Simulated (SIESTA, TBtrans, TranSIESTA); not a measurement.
# Green-function transport: Si chain with one Au atom in line, part 2 of 2

How does Si chain with one Au atom in line carry current as the voltage rises? The current runs along the third cell vector; the first and last atoms are layers of the leads.

SIESTA 5.4.2, TranSIESTA 5.4.2 and TBtrans 5.4.2; PBEsol, numerical atomic orbitals (DZP), PseudoDojo norm-conserving files converted to PSML; Green functions with half-infinite leads (the session's first sound run).

So far, transmission at the Fermi level: 1.28 in steps 4, 6 and 8.

**9. Self-consistent junction under bias, bias 0.4 V**

This step: PBEsol, numerical atomic orbitals (DZP), PseudoDojo norm-conserving files converted to PSML; open system by non-equilibrium Green functions (TranSIESTA 5.4.2).

The bias moves on to 0.4 V from the last converged density.

Input file DEV.fdf:

```
SystemLabel DEV
NumberOfAtoms 13
NumberOfSpecies 2
%block ChemicalSpeciesLabel
  1 14 Si
  2 79 Au
%endblock ChemicalSpeciesLabel
LatticeConstant 1.0 Ang
%block LatticeVectors
  9.000000 0.000000 0.000000
  0.000000 9.000000 0.000000
  0.000000 0.000000 28.884800
%endblock LatticeVectors
AtomicCoordinatesFormat Ang
%block AtomicCoordinatesAndAtomicSpecies
  4.500000 4.500000 1.100000 1
  4.500000 4.500000 3.300000 1
  4.500000 4.500000 5.500000 1
  4.500000 4.500000 7.700000 1
  4.500000 4.500000 9.900000 1
  4.500000 4.500000 12.100000 1
  4.500000 4.500000 14.442400 2
  4.500000 4.500000 16.784800 1
  4.500000 4.500000 18.984800 1
  4.500000 4.500000 21.184800 1
  4.500000 4.500000 23.384800 1
  4.500000 4.500000 25.584800 1
  4.500000 4.500000 27.784800 1
%endblock AtomicCoordinatesAndAtomicSpecies
XC.Functional GGA
XC.Authors PBEsol
PAO.BasisSize DZP
PAO.EnergyShift 0.01 Ry
PAO.SplitNorm 0.15
Mesh.Cutoff 300 Ry
ElectronicTemperature 300 K
Spin non-polarized
MaxSCFIterations 120
SCF.MustConverge true
SCF.DM.Tolerance 0.002
SCF.H.Tolerance 0.03 eV
TS.SCF.DM.Tolerance 0.0001
TS.SCF.H.Tolerance 3.675e-04 Ry
SCF.Mixer.Method Pulay
SCF.Mixer.Weight 0.1
SCF.Mixer.History 4
WriteMullikenPop 1
%block kgrid.MonkhorstPack
  1 0 0 0.0
  0 1 0 0.0
  0 0 6 0.0
%endblock kgrid.MonkhorstPack
%block TS.Elecs
  Left
  Right
%endblock TS.Elecs
%block TS.Elec.Left
  HS ELEC.TSHS
  DM-init bulk
  chemical-potential Left
  semi-inf-direction -A3
  electrode-position 1
  bulk true
  Eta 0.0001 eV
  Out-of-core true
  tbt.Out-of-core false
%endblock TS.Elec.Left
%block TS.Elec.Right
  HS ELEC.TSHS
  DM-init bulk
  chemical-potential Right
  semi-inf-direction +A3
  electrode-position end -1
  bulk true
  Eta 0.0001 eV
  Out-of-core true
  tbt.Out-of-core false
%endblock TS.Elec.Right
%block TS.ChemPots
  Left
  Right
%endblock TS.ChemPots
%block TS.ChemPot.Left
  mu V/2
  contour.eq
    begin
      C-Left
      T-Left
    end
%endblock TS.ChemPot.Left
%block TS.Contour.C-Left
  part circle
  from -130.0 eV + V/2 to -10 kT + V/2
  points 40
  method g-legendre
%endblock TS.Contour.C-Left
%block TS.Contour.T-Left
  part tail
  from prev to inf
  points 10
  method g-fermi
%endblock TS.Contour.T-Left
%block TS.ChemPot.Right
  mu -V/2
  contour.eq
    begin
      C-Right
      T-Right
    end
%endblock TS.ChemPot.Right
%block TS.Contour.C-Right
  part circle
  from -130.0 eV - V/2 to -10 kT - V/2
  points 40
  method g-legendre
%endblock TS.Contour.C-Right
%block TS.Contour.T-Right
  part tail
  from prev to inf
  points 10
  method g-fermi
%endblock TS.Contour.T-Right
TS.Elecs.Neglect.Principal true
TS.Contours.Eq.Pole 2.5 eV
%block TS.Contours.nEq
  neq
%endblock TS.Contours.nEq
%block TS.Contour.nEq.neq
  part line
  from -|V|/2 - 5 kT to |V|/2 + 5 kT
  delta 0.02 eV
  method mid-rule
%endblock TS.Contour.nEq.neq
SaveElectrostaticPotential true
DM.UseSaveDM true
SolutionMethod transiesta
TS.Voltage 0.4 eV
TS.SCF.dQ.Converge false
TS.Contours.nEq.Eta 0.005 eV
```

Launch:

```console
$ OMP_NUM_THREADS=1 mpirun -n 2 siesta DEV.fdf > main.scf0.4.out
```

The job ended after 38 s (2 MPI ranks of Arm Neoverse N1, shared host; peak memory 0.77 GiB).

Electrostatic, mean over the points within 1.5 Å of the atoms' projections. Potential energy less that at 0 V, bias 0.4 V against z:

z (Å), potential energy less that at 0 V, bias 0.4 V (eV) and a bar from the least value:
```
        0      0.200 ##############################
        1      0.194 ##############################
        2      0.187 #############################
        3      0.181 #############################
        4      0.175 ############################
        5      0.172 ############################
        6      0.172 ############################
        7      0.184 #############################
        8      0.199 ##############################
        9      0.137 #########################
       10      0.088 ######################
       11      0.142 ##########################
       12      0.153 ##########################
       13      0.079 #####################
       14      0.017 ################
       15     -0.035 ############
       16     -0.100 ########
       17     -0.168 ##
       18     -0.139 #####
       19     -0.103 #######
       20     -0.154 ####
       21     -0.200 
       22     -0.185 #
       23     -0.175 ##
       24     -0.175 ##
       25     -0.178 ##
       26     -0.183 #
       27     -0.189 #
       28     -0.196
```

The open region is not held to a fixed charge; it ends 0.0097 electron under neutrality, which is small. Over a third of the bias falls in the electrode layers or within 2 Å of them; a longer scattering region was not tried.

**10. Transmission and current under bias, bias 0.4 V**

This step: PBEsol, numerical atomic orbitals (DZP), PseudoDojo norm-conserving files converted to PSML; open system by non-equilibrium Green functions (TBtrans 5.4.2).

Input file TBT.fdf:

```
TS.Voltage 0.4 eV
%block TBT.k
  1 0 0 0.0
  0 1 0 0.0
  0 0 1 0.0
%endblock TBT.k
%block TBT.Contour.line
  from -2.0125 eV to 2.0125 eV
  delta 0.025 eV
  method mid-rule
%endblock TBT.Contour.line
TBT.T.Bulk true
TBT.DOS.Gf true
TBT.T.Eig 3
TBT.Elecs.Eta 0.0001 eV
TBT.DOS.A true
TBT.Current.Orb true
%include DEV.fdf
```

Launch:

```console
$ OMP_NUM_THREADS=1 mpirun -n 2 tbtrans TBT.fdf > main.tbt0.4.out
```

Elapsed: 3 s, on 2 MPI ranks; peak memory 0.2 GiB.

One spin; bias 0.4 V; set to 0 where a lead has no channel. Transmission against energy, zero at the mean Fermi level:

```tsv
energy (eV)	transmission
-2.000	0
-1.900	0
-1.800	0
-1.700	0
-1.600	0
-1.500	0
-1.400	0
-1.300	0
-1.200	0
-1.100	0.144
-1.000	0.292
-0.900	0.396
-0.800	0.483
-0.700	0.636
-0.600	0.779
-0.500	0.894
-0.400	0.991
-0.300	1.07
-0.200	1.15
-0.100	1.21
0.000	1.27
0.100	1.31
0.200	1.36
0.300	1.40
0.400	1.43
0.500	1.46
0.600	1.49
0.700	1.52
0.800	1.55
0.900	1.57
1.000	1.60
1.100	1.62
1.200	1.65
1.300	1.67
1.400	1.69
1.500	1.72
1.600	1.74
1.700	1.77
1.800	1.79
1.900	1.81
2.000	1.84
```

The current is 39.1 μA for both spins, so I/V is 1.26 G0. TBtrans prints one spin, half of that.

**11. Self-consistent junction under bias, bias 0.7 V**

This step: PBEsol, numerical atomic orbitals (DZP), PseudoDojo norm-conserving files converted to PSML; open system by non-equilibrium Green functions (TranSIESTA 5.4.2).

The bias moves on to 0.7 V from the last converged density.

Edit DEV.fdf of step 9 so:

```diff
@@ -136,3 +136,3 @@
 SolutionMethod transiesta
-TS.Voltage 0.4 eV
+TS.Voltage 0.7 eV
 TS.SCF.dQ.Converge false
```

Launch:

```console
$ OMP_NUM_THREADS=1 mpirun -n 2 siesta DEV.fdf > main.scf0.7.out
```

Run time: 41 s. Hardware: 2 MPI ranks; peak memory 0.79 GiB.

Electrostatic, mean over the points within 1.5 Å of the atoms' projections. The potential energy less that at 0 V, bias 0.7 V by z:

```tsv
z (Å)	potential energy less that at 0 V, bias 0.7 V (eV)
0	0.350
1	0.339
2	0.327
3	0.316
4	0.306
5	0.299
6	0.299
7	0.320
8	0.345
9	0.232
10	0.142
11	0.244
12	0.263
13	0.131
14	0.0188
15	-0.0736
16	-0.188
17	-0.308
18	-0.254
19	-0.197
20	-0.277
21	-0.353
22	-0.327
23	-0.309
24	-0.308
25	-0.314
26	-0.322
27	-0.332
28	-0.342
```

The open region is not held to a fixed charge; it ends 0.013 electron under neutrality, which is small. Over a third of the bias falls in the electrode layers or within 2 Å of them; a longer scattering region was not tried.

**12. Comparing the runs**

The runs compared:

```tsv
bias (V)	excess charge of the open region (e)
0.1	-0.00875
0.2	-0.00895
0.4	-0.00966
0.7	-0.0125
```

The runs together. Potential energy less that at 0 V against z:

```tsv
z (Å)	0.1 (eV)	0.2 (eV)	0.4 (eV)	0.7 (eV)
0	0.0500	0.100	0.200	0.350
1	0.0484	0.0968	0.194	0.339
2	0.0468	0.0936	0.187	0.327
3	0.0452	0.0905	0.181	0.316
4	0.0439	0.0878	0.175	0.306
5	0.0430	0.0860	0.172	0.299
6	0.0432	0.0863	0.172	0.299
7	0.0463	0.0925	0.184	0.320
8	0.0499	0.0995	0.199	0.345
9	0.0347	0.0691	0.137	0.232
10	0.0226	0.0451	0.0877	0.142
11	0.0356	0.0708	0.142	0.244
12	0.0389	0.0771	0.153	0.263
13	0.0200	0.0402	0.0785	0.131
14	0.00487	0.00946	0.0167	0.0188
15	-0.00759	-0.0162	-0.0352	-0.0736
16	-0.0232	-0.0481	-0.0996	-0.188
17	-0.0413	-0.0829	-0.168	-0.308
18	-0.0343	-0.0689	-0.139	-0.254
19	-0.0236	-0.0491	-0.103	-0.197
20	-0.0376	-0.0761	-0.154	-0.277
21	-0.0502	-0.100	-0.200	-0.353
22	-0.0460	-0.0922	-0.185	-0.327
23	-0.0434	-0.0871	-0.175	-0.309
24	-0.0434	-0.0871	-0.175	-0.308
25	-0.0444	-0.0890	-0.178	-0.314
26	-0.0458	-0.0916	-0.183	-0.322
27	-0.0473	-0.0946	-0.189	-0.332
28	-0.0489	-0.0978	-0.196	-0.342
```

**13. Transmission and current under bias, bias 0.7 V**

This step: PBEsol, numerical atomic orbitals (DZP), PseudoDojo norm-conserving files converted to PSML; open system by non-equilibrium Green functions (TBtrans 5.4.2).

Edit TBT.fdf of step 10 so:

```diff
@@ -1,2 +1,2 @@
-TS.Voltage 0.4 eV
+TS.Voltage 0.7 eV
 %block TBT.k
```

Launch:

```console
$ OMP_NUM_THREADS=1 mpirun -n 2 tbtrans TBT.fdf > main.tbt0.7.out
```

It took 3 s on 2 MPI ranks; peak memory 0.2 GiB.

One spin; bias 0.7 V; set to 0 where a lead has no channel. Transmission against energy, zero at the mean Fermi level:

```tsv
energy (eV)	transmission
-2.000	0
-1.900	0
-1.800	0
-1.700	0
-1.600	0
-1.500	0
-1.400	0
-1.300	0
-1.200	0
-1.100	0
-1.000	0
-0.900	0.477
-0.800	0.559
-0.700	0.608
-0.600	0.646
-0.500	0.842
-0.400	0.948
-0.300	1.03
-0.200	1.11
-0.100	1.17
0.000	1.23
0.100	1.28
0.200	1.33
0.300	1.37
0.400	1.42
0.500	1.45
0.600	1.49
0.700	1.52
0.800	1.55
0.900	1.58
1.000	1.61
1.100	1.63
1.200	1.66
1.300	1.69
1.400	1.71
1.500	1.74
1.600	1.76
1.700	1.78
1.800	1.81
1.900	1.83
2.000	1.86
```

The current is 66.1 μA for both spins, so I/V is 1.22 G0. TBtrans prints one spin, half of that.

**14. Side by side**

The runs compared:

```tsv
bias (V)	current (A, both spins)
0.1	9.92e-6
0.2	1.98e-5
0.4	3.91e-5
0.7	6.61e-5
```

The runs together. Table of transmission by energy, zero at the mean Fermi level:

```tsv
energy (eV)	0.1	0.2	0.4	0.7
-2.000	0	0	0	0
-1.800	0	0	0	0
-1.600	0	0	0	0
-1.400	0	0	0	0
-1.200	0.0917	0.0723	0	0
-1.000	0.274	0.278	0.292	0
-0.800	0.532	0.519	0.483	0.559
-0.600	0.797	0.794	0.779	0.646
-0.400	1.01	1.00	0.991	0.948
-0.200	1.16	1.16	1.15	1.11
0.000	1.28	1.28	1.27	1.23
0.200	1.37	1.37	1.36	1.33
0.400	1.44	1.44	1.43	1.42
0.600	1.50	1.50	1.49	1.49
0.800	1.55	1.55	1.55	1.55
1.000	1.60	1.60	1.60	1.61
1.200	1.64	1.64	1.65	1.66
1.400	1.69	1.69	1.69	1.71
1.600	1.73	1.74	1.74	1.76
1.800	1.78	1.78	1.79	1.81
2.000	1.83	1.83	1.84	1.86
```

**15. Current against voltage**

This step: PBEsol, numerical atomic orbitals (DZP), PseudoDojo norm-conserving files converted to PSML; open system by non-equilibrium Green functions (SIESTA post-processed).

The currents of all voltages are gathered, beside the estimate that a fixed zero-bias T(E) would give.

Table of current through one cell, both spins by bias:

```tsv
bias (V)	self-consistent (μA)	from the zero-bias transmission (μA)
0.000	0	0
0.100	9.92	9.93
0.200	19.8	19.9
0.400	39.1	39.6
0.700	66.1	68.7
```

**16. The junction at zero bias: eta = 0.01**

This step: PBEsol, numerical atomic orbitals (DZP), PseudoDojo norm-conserving files converted to PSML; open system by non-equilibrium Green functions (TranSIESTA 5.4.2).

Changed here: eta 0.01 eV. The broadening keeps the self-energies finite; too much of it smears T(E).

Edit DEV.fdf of step 11 so:

```diff
@@ -37,3 +37,3 @@
 Spin non-polarized
-MaxSCFIterations 120
+MaxSCFIterations 200
 SCF.MustConverge true
@@ -42,6 +42,6 @@
 TS.SCF.DM.Tolerance 0.0001
-TS.SCF.H.Tolerance 3.675e-04 Ry
+TS.SCF.H.Tolerance 2.205e-04 Ry
 SCF.Mixer.Method Pulay
 SCF.Mixer.Weight 0.1
-SCF.Mixer.History 4
+SCF.Mixer.History 10
 WriteMullikenPop 1
@@ -63,3 +63,3 @@
   bulk true
-  Eta 0.0001 eV
+  Eta 0.01 eV
   Out-of-core true
@@ -74,3 +74,3 @@
   bulk true
-  Eta 0.0001 eV
+  Eta 0.01 eV
   Out-of-core true
@@ -136,3 +136,3 @@
 SolutionMethod transiesta
-TS.Voltage 0.7 eV
+TS.Voltage 0 eV
 TS.SCF.dQ.Converge false
```

Launch:

```console
$ OMP_NUM_THREADS=1 mpirun -n 2 siesta DEV.fdf > main.v0.scf0.out
```

The job ended after 78 s (2 MPI ranks; peak memory 0.79 GiB).

This step gave:

| Quantity | Value |
| --- | --- |
| excess charge of the open region | -0.0087 e |

The open region is not held to a fixed charge; it ends 0.0087 electron under neutrality, which is small.

**17. T(E) at 0 V: eta = 0.01**

This step: PBEsol, numerical atomic orbitals (DZP), PseudoDojo norm-conserving files converted to PSML; open system by non-equilibrium Green functions (TBtrans 5.4.2).

Edit TBT.fdf of step 13 so:

```diff
@@ -1,2 +1,2 @@
-TS.Voltage 0.7 eV
+TS.Voltage 0 eV
 %block TBT.k
@@ -14,3 +14,3 @@
 TBT.T.Eig 3
-TBT.Elecs.Eta 0.0001 eV
+TBT.Elecs.Eta 0.01 eV
 TBT.DOS.A true
```

Launch:

```console
$ OMP_NUM_THREADS=1 mpirun -n 2 tbtrans TBT.fdf > main.v0.tbt0.out
```

Elapsed: 2.4 s, on 2 MPI ranks; peak memory 0.2 GiB.

Numbers from this step:

| Item | Value |
| --- | --- |
| transmission at the Fermi level | 1.272 |
| open channels of the lead | 2.905 |
| conductance | 1.271 G₀ |
| thermopower | -2.920 μV/K |

One spin; set to 0 where a lead has no channel. Transmission against energy, zero at the Fermi level:

```tsv
energy (eV)	transmission
-2.000	0
-1.800	0
-1.600	0
-1.400	0
-1.200	0.0894
-1.000	0.272
-0.800	0.535
-0.600	0.795
-0.400	1.00
-0.200	1.16
0.000	1.27
0.200	1.36
0.400	1.43
0.600	1.49
0.800	1.54
1.000	1.59
1.200	1.64
1.400	1.68
1.600	1.73
1.800	1.78
2.000	1.83
```

The conductance is 1.27 G0, 0.85 % under that of the case first run. The largest eigenchannels at the Fermi level pass 0.46, 0.41 and 0.41.

**18. Current against voltage**

This step: PBEsol, numerical atomic orbitals (DZP), PseudoDojo norm-conserving files converted to PSML; open system by non-equilibrium Green functions (SIESTA post-processed).

The run finished with changed settings (eta = 0.01); it serves as a test.

**19. Outcome**

```
conductance, first run                 : 1.28 G₀
conductance, eta 0.01 eV, no harm here : 1.27 G₀
current at 0.7 V, first run            : 66.1 μA
```

What this shows: The junction conducts 1.28 G0 at zero bias and carries 66.1 μA at 0.7 V. In the case first run the junction passes 43 % of what the lead's channels allow. At 0.7 V the self-consistent current is 0.96 times what the zero-bias transmission gives. The geometry stands as built, unrelaxed. The leads are evenly spaced chains of single atoms, an idealisation: real ones can dimerise or buckle, and some carry moments. Spin-orbit coupling is left out. Of the session's 20 records, 5 are not shown: repeated electrode runs and relaxations, cycles of the same form as earlier ones, some side tests of settings, or summaries that rest on unsound runs.

[Logs are printed without paths, hosts, clocks, repeated set-up lines and the standing remarks that a program may print on its own settings, such as how far it seeks lower states.]

[Hosts, paths, dates, database ids (printed as entryN), source tags and the programs' standing remarks are cut or masked in the printed files.]
